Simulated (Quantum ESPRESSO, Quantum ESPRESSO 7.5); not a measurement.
# CdF2 (fluorite type): gap and tunnelling decay against the lattice constant

Wanted: energy, gap and decay constants of CdF2 (fluorite type) over a range of lattice constants.

Program: Quantum ESPRESSO 7.5. Level of theory: plane-wave DFT, PBE, GBRV ultrasoft pseudopotentials. Results are calculated unless marked as measured.

## 1. Set-up

The structure is cubic, space group Fm-3m (No. 225). The conventional cell has a = 5.152 Å, b = 5.152 Å, c = 5.152 Å, α = 90.00°, β = 90.00°, γ = 90.00°. Nearest to Cd lie 8 F at 2.23 Å. F has 4 Cd at 2.23 Å nearest. Farther neighbours and most contacts between anions are not listed.

Structure file:

```cif
data_structure
_symmetry_space_group_name_H-M 'P 1'
_symmetry_Int_Tables_number 1
_cell_length_a 3.6430
_cell_length_b 3.6430
_cell_length_c 5.1520
_cell_angle_alpha 90.000
_cell_angle_beta 90.000
_cell_angle_gamma 90.000
_cell_volume 68.38
loop_
_atom_site_label
_atom_site_type_symbol
_atom_site_fract_x
_atom_site_fract_y
_atom_site_fract_z
_atom_site_occupancy
Cd1 Cd 0.00000 0.00000 0.00000 1
F2 F 0.50000 0.00000 0.25000 1
F3 F 0.00000 0.50000 0.25000 1
Cd4 Cd 0.50000 0.50000 0.50000 1
F5 F 0.50000 0.00000 0.75000 1
F6 F 0.00000 0.50000 0.75000 1
```

## 2. SCF with pw.x, a = 5.152 Å

pwcond needs a cell whose third axis lies along the current and stands perpendicular to the other two.

a0.scf.in reads:

```
&control
  prefix = 'a0.scf'
  outdir = './out'
  pseudo_dir = './pseudo'
  calculation = 'scf'
  tprnfor = .true.
/
&system
  ibrav = 0
  nat = 6
  ntyp = 2
  ecutwfc = 40
  ecutrho = 200
  occupations = 'fixed'
  nbnd = 30
/
&electrons
  conv_thr = 1e-09
  mixing_beta = 0.6
  electron_maxstep = 120
/
ATOMIC_SPECIES
  Cd  112.4140  cd_pbe_v1.uspp.F.UPF
  F   18.9984  f_pbe_v1.4.uspp.F.UPF
CELL_PARAMETERS angstrom
  3.64301413667309 0.00000000000000 0.00000000000000
  0.00000000000000 3.64301413667309 0.00000000000000
  0.00000000000000 0.00000000000000 5.15200000000000
ATOMIC_POSITIONS crystal
  Cd  0.000000000000 0.000000000000 0.000000000000
  F   0.500000000000 0.000000000000 0.250000000000
  F   0.000000000000 0.500000000000 0.250000000000
  Cd  0.500000000000 0.500000000000 0.500000000000
  F   0.500000000000 0.000000000000 0.750000000000
  F   0.000000000000 0.500000000000 0.750000000000
K_POINTS automatic
  6 6 6 0 0 0
```

Command:

```console
$ OMP_NUM_THREADS=1 mpirun -n 4 pw.x -nk 4 -in a0.scf.in > a0.scf.out
```

Log:

```text
Program PWSCF v.7.5 starts
[citation notice left out]

     Parallel version (MPI & OpenMP), running on       4 processor cores
     Number of MPI processes:                 4
     Threads/MPI process:                     1

     MPI processes distributed on     1 nodes
[...]
Current dimensions of program PWSCF are:
     Max number of different atomic species (ntypx) = 10
     Max number of k-points (npk) =  40000
     Max angular momentum in pseudopotentials (lmaxx) =  4
     Found identity + ( -0.5000 -0.5000 -0.5000) symmetry
     This is a supercell, fractional translations are disabled
     Message from routine setup:
     using ibrav=0 with symmetry is DISCOURAGED, use correct ibrav instead

     K-points division:     npool     =       4
     Subspace diagonalization in iterative solution of the eigenvalue problem:
     a serial algorithm will be used

     G-vector sticks info
     --------------------
     sticks:   dense  smooth     PW     G-vecs:    dense   smooth      PW
     Sum         749     593    185                21967    15703    2725

     Using Slab Decomposition

     bravais-lattice index     =            0
     lattice parameter (alat)  =       6.8843  a.u.
     unit-cell volume          =     461.4176 (a.u.)^3
     number of atoms/cell      =            6
     number of atomic types    =            2
     number of electrons       =        52.00
     number of Kohn-Sham states=           30
     kinetic-energy cutoff     =      40.0000  Ry
     charge density cutoff     =     200.0000  Ry
     scf convergence threshold =      1.0E-09
     mixing beta               =       0.6000
     number of iterations used =            8  plain     mixing
     Exchange-correlation=  SLA  PW   PBX  PBC
                           (   1   4   3   4   0   0   0)

     celldm(1)=   6.884299  celldm(2)=   0.000000  celldm(3)=   0.000000
     celldm(4)=   0.000000  celldm(5)=   0.000000  celldm(6)=   0.000000

     crystal axes: (cart. coord. in units of alat)
               a(1) = (   1.000000   0.000000   0.000000 )
               a(2) = (   0.000000   1.000000   0.000000 )
               a(3) = (   0.000000   0.000000   1.414214 )

     reciprocal axes: (cart. coord. in units 2 pi/alat)
               b(1) = (  1.000000  0.000000  0.000000 )
               b(2) = (  0.000000  1.000000  0.000000 )
               b(3) = (  0.000000  0.000000  0.707107 )

     PseudoPot. # 1 for Cd read from file:
     ./pseudo/cd_pbe_v1.uspp.F.UPF
     Pseudo is Ultrasoft + core correction, Zval = 12.0
     Generated by new atomic code, or converted to UPF format
     Using radial grid of  889 points,  6 beta functions with:
                l(1) =   0
                l(2) =   0
                l(3) =   1
                l(4) =   1
                l(5) =   2
                l(6) =   2
     Q(r) pseudized with  6 coefficients,  rinner =    1.000   1.000   1.000
                                                       1.000   1.000

     PseudoPot. # 2 for F  read from file:
     ./pseudo/f_pbe_v1.4.uspp.F.UPF
     Pseudo is Ultrasoft, Zval =  7.0
     Generated by new atomic code, or converted to UPF format
     Using radial grid of  799 points,  4 beta functions with:
                l(1) =   0
                l(2) =   0
                l(3) =   1
                l(4) =   1
     Q(r) pseudized with  8 coefficients,  rinner =    0.950   0.950   0.950

     atomic species   valence    mass     pseudopotential
     Cd               12.00   112.41400     Cd( 1.00)
     F                 7.00    18.99840     F ( 1.00)

     16 Sym. Ops., with inversion, found

   Cartesian axes

     site n.     atom                  positions (alat units)
         1        Cd     tau(   1) = (   0.0000000   0.0000000   0.0000000  )
         2        F      tau(   2) = (   0.5000000   0.0000000   0.3535534  )
         3        F      tau(   3) = (   0.0000000   0.5000000   0.3535534  )
         4        Cd     tau(   4) = (   0.5000000   0.5000000   0.7071068  )
         5        F      tau(   5) = (   0.5000000   0.0000000   1.0606602  )
         6        F      tau(   6) = (   0.0000000   0.5000000   1.0606602  )

     number of k points=    40
                       cart. coord. in units 2pi/alat
        k(    1) = (   0.0000000   0.0000000   0.0000000), wk =   0.0092593
        k(    2) = (   0.0000000   0.0000000   0.1178511), wk =   0.0185185
        k(    3) = (   0.0000000   0.0000000   0.2357023), wk =   0.0185185
        k(    4) = (   0.0000000   0.0000000  -0.3535534), wk =   0.0092593
        k(    5) = (   0.0000000   0.1666667   0.0000000), wk =   0.0370370
        k(    6) = (   0.0000000   0.1666667   0.1178511), wk =   0.0740741
        k(    7) = (   0.0000000   0.1666667   0.2357023), wk =   0.0740741
        k(    8) = (   0.0000000   0.1666667  -0.3535534), wk =   0.0370370
        k(    9) = (   0.0000000   0.3333333   0.0000000), wk =   0.0370370
        k(   10) = (   0.0000000   0.3333333   0.1178511), wk =   0.0740741
[...]
k(   40) = (  -0.5000000  -0.5000000  -0.3535534), wk =   0.0092593

     Dense  grid:    21967 G-vectors     FFT dimensions: (  32,  32,  45)

     Smooth grid:    15703 G-vectors     FFT dimensions: (  27,  27,  40)

     Estimated max dynamical RAM per process >      43.77 MB

     Estimated total dynamical RAM >     158.98 MB

     Check: negative core charge=   -0.000002

     Initial potential from superposition of free atoms

     starting charge      50.9999, renormalised to      52.0000

     negative rho (up, down):  4.333E-02 0.000E+00
     Starting wfcs are   34 randomized atomic wfcs

     total cpu time spent up to now is        0.9 secs

     per-process dynamical memory:    31.4 Mb

     Self-consistent Calculation

     iteration #  1     ecut=    40.00 Ry     beta= 0.60
     Davidson diagonalization with overlap
     ethr =  1.00E-02,  avg # of iterations =  2.8

     Threshold (ethr) on eigenvalues was too large:
     Diagonalizing with lowered threshold

     Davidson diagonalization with overlap
     ethr =  4.11E-04,  avg # of iterations =  1.2

     negative rho (up, down):  4.343E-02 0.000E+00

     total cpu time spent up to now is        1.7 secs

     total energy              =    -424.09235435 Ry
     estimated scf accuracy    <       0.21065590 Ry

     iteration #  2     ecut=    40.00 Ry     beta= 0.60
[...]
negative rho (up, down):  4.378E-02 0.000E+00

[...]
total energy              =    -424.14743046 Ry
     estimated scf accuracy    <       0.09288785 Ry

     iteration #  3     ecut=    40.00 Ry     beta= 0.60
[...]
negative rho (up, down):  4.386E-02 0.000E+00

[...]
total energy              =    -424.16475329 Ry
     estimated scf accuracy    <       0.00263606 Ry

     iteration #  4     ecut=    40.00 Ry     beta= 0.60
[...]
negative rho (up, down):  4.390E-02 0.000E+00

[...]
total energy              =    -424.16495224 Ry
     estimated scf accuracy    <       0.00012493 Ry

     iteration #  5     ecut=    40.00 Ry     beta= 0.60
[...]
negative rho (up, down):  4.397E-02 0.000E+00

[...]
total energy              =    -424.16503683 Ry
     estimated scf accuracy    <       0.00001060 Ry

     iteration #  6     ecut=    40.00 Ry     beta= 0.60
[...]
negative rho (up, down):  4.396E-02 0.000E+00

[...]
total energy              =    -424.16504093 Ry
     estimated scf accuracy    <       0.00000488 Ry

     iteration #  7     ecut=    40.00 Ry     beta= 0.60
[...]
negative rho (up, down):  4.396E-02 0.000E+00

[...]
total energy              =    -424.16504192 Ry
     estimated scf accuracy    <          4.4E-09 Ry

     iteration #  8     ecut=    40.00 Ry     beta= 0.60
[...]
negative rho (up, down):  4.396E-02 0.000E+00

[...]
total energy              =    -424.16504200 Ry
     estimated scf accuracy    <          3.2E-09 Ry

     iteration #  9     ecut=    40.00 Ry     beta= 0.60
[...]
negative rho (up, down):  4.397E-02 0.000E+00

[...]
End of self-consistent calculation

          k = 0.0000 0.0000 0.0000 (  1947 PWs)   bands (ev):

   -14.8895 -14.2327 -13.8730 -13.3586   0.6090   0.6090   0.6090   0.6504
     2.0478   2.0478   2.5021   2.5021   2.6744   2.9609   3.0136   3.0136
     3.6060   5.3980   5.3980   5.3980   5.9570   6.5348   6.5348   6.5348
     6.6950   6.6950  10.3429  15.9162  17.2000  19.0085

          k = 0.0000 0.0000 0.1179 (  1955 PWs)   bands (ev):

   -14.8487 -14.2804 -13.8409 -13.3956   0.6570   0.6570   0.7453   0.8045
     1.7883   1.7883   2.4337   2.5135   2.6627   2.7658   3.3491   3.3491
     3.6443   5.1106   5.3313   5.3313   6.0282   6.4876   6.4876   6.5136
     6.6601   6.6601  10.7198  15.2665  17.1686  19.6022

          k = 0.0000 0.0000 0.2357 (  1976 PWs)   bands (ev):

   -14.7353 -14.4077 -13.7515 -13.4948   0.8018   0.8018   1.1271   1.2197
     1.3860   1.3860   2.1958   2.2772   2.5447   2.6307   3.7738   3.9604
     3.9604   4.5289   5.0709   5.0709   6.1831   6.4336   6.4336   6.4483
     6.5711   6.5711  11.6263  14.0298  17.4214  18.7314

          k = 0.0000 0.0000-0.3536 (  1964 PWs)   bands (ev):

   -14.5750 -14.5750 -13.6256 -13.6256   1.0462   1.0462   1.0462   1.0462
     1.6777   1.6777   1.7529   1.7531   2.5876   2.5876   4.0468   4.0469
     4.5807   4.5807   4.5807   4.5807   6.3360   6.3360   6.4730   6.4730
     6.4730   6.4730  12.7733  12.7733  17.9546  17.9549

          k = 0.0000 0.1667 0.0000 (  1950 PWs)   bands (ev):

   -14.8090 -14.1861 -13.9252 -13.4318   0.6979   0.7078   0.8138   0.8736
     1.9589   2.1678   2.3581   2.3846   2.4181   2.4906   3.2423   3.4427
     3.9722   4.8352   5.2638   5.3289   5.8134   6.3747   6.4047   6.4240
     6.5234   6.6525  11.0712  15.9384  17.7882  18.7243

          k = 0.0000 0.1667 0.1179 (  1955 PWs)   bands (ev):

   -14.7703 -14.2313 -13.8941 -13.4671   0.7450   0.7450   0.9416   0.9981
     1.7050   1.8580   2.4432   2.4432   2.5417   2.5789   3.2179   3.5920
     4.0073   4.6299   5.2483   5.2483   5.8815   6.1507   6.3728   6.4936
     6.4936   6.6260  11.3974  15.4641  17.3894  18.9409

[...]
highest occupied, lowest unoccupied level (ev):     6.8039   10.3429

!    total energy              =    -424.16504200 Ry
     estimated scf accuracy    <          1.6E-10 Ry

     The total energy is the sum of the following terms:
     one-electron contribution =     -99.70203182 Ry
     hartree contribution      =      97.69720321 Ry
     xc contribution           =    -116.94227516 Ry
     ewald contribution        =    -305.21793823 Ry

     convergence has been achieved in   9 iterations

     negative rho (up, down):  4.397E-02 0.000E+00

     Forces acting on atoms (cartesian axes, Ry/au):

     atom    1 type  1   force =     0.00000000    0.00000000    0.00000000
     atom    2 type  2   force =     0.00000000    0.00000000   -0.00000052
     atom    3 type  2   force =     0.00000000    0.00000000   -0.00000052
     atom    4 type  1   force =     0.00000000    0.00000000    0.00000000
     atom    5 type  2   force =     0.00000000    0.00000000    0.00000052
     atom    6 type  2   force =     0.00000000    0.00000000    0.00000052

     Total force =     0.000001     Total SCF correction =     0.000003
     SCF correction compared to forces is large: reduce conv_thr to get better values

[...]
=------------------------------------------------------------------------------=
   JOB DONE.
=------------------------------------------------------------------------------=
```

Elapsed: 7.6 s, on 4 MPI ranks of Intel Xeon 6975P-C (Granite Rapids), shared host; peak memory 0.36 GiB.

This step gave:

- free energy: -5771.0594 eV
- valence top, on the run's zero: 6.804 eV
- conduction bottom, on the run's zero: 10.34 eV
- gap by band count: 3.539 eV

[end of part 1 of 4]

[Logs are printed without paths, hosts, clocks, repeated set-up lines and the standing remarks that a program may print on its own settings, such as how far it seeks lower states.]

[Hosts, paths, dates, database ids (printed as entryN), source tags and the programs' standing remarks are cut or masked in the printed files.]

[Maps of the electrostatic potential energy from the unnamed code leave out the sawtooth potential of an applied field or a dipole correction, so their vacuum need not be flat; planar profiles and work functions include it.]
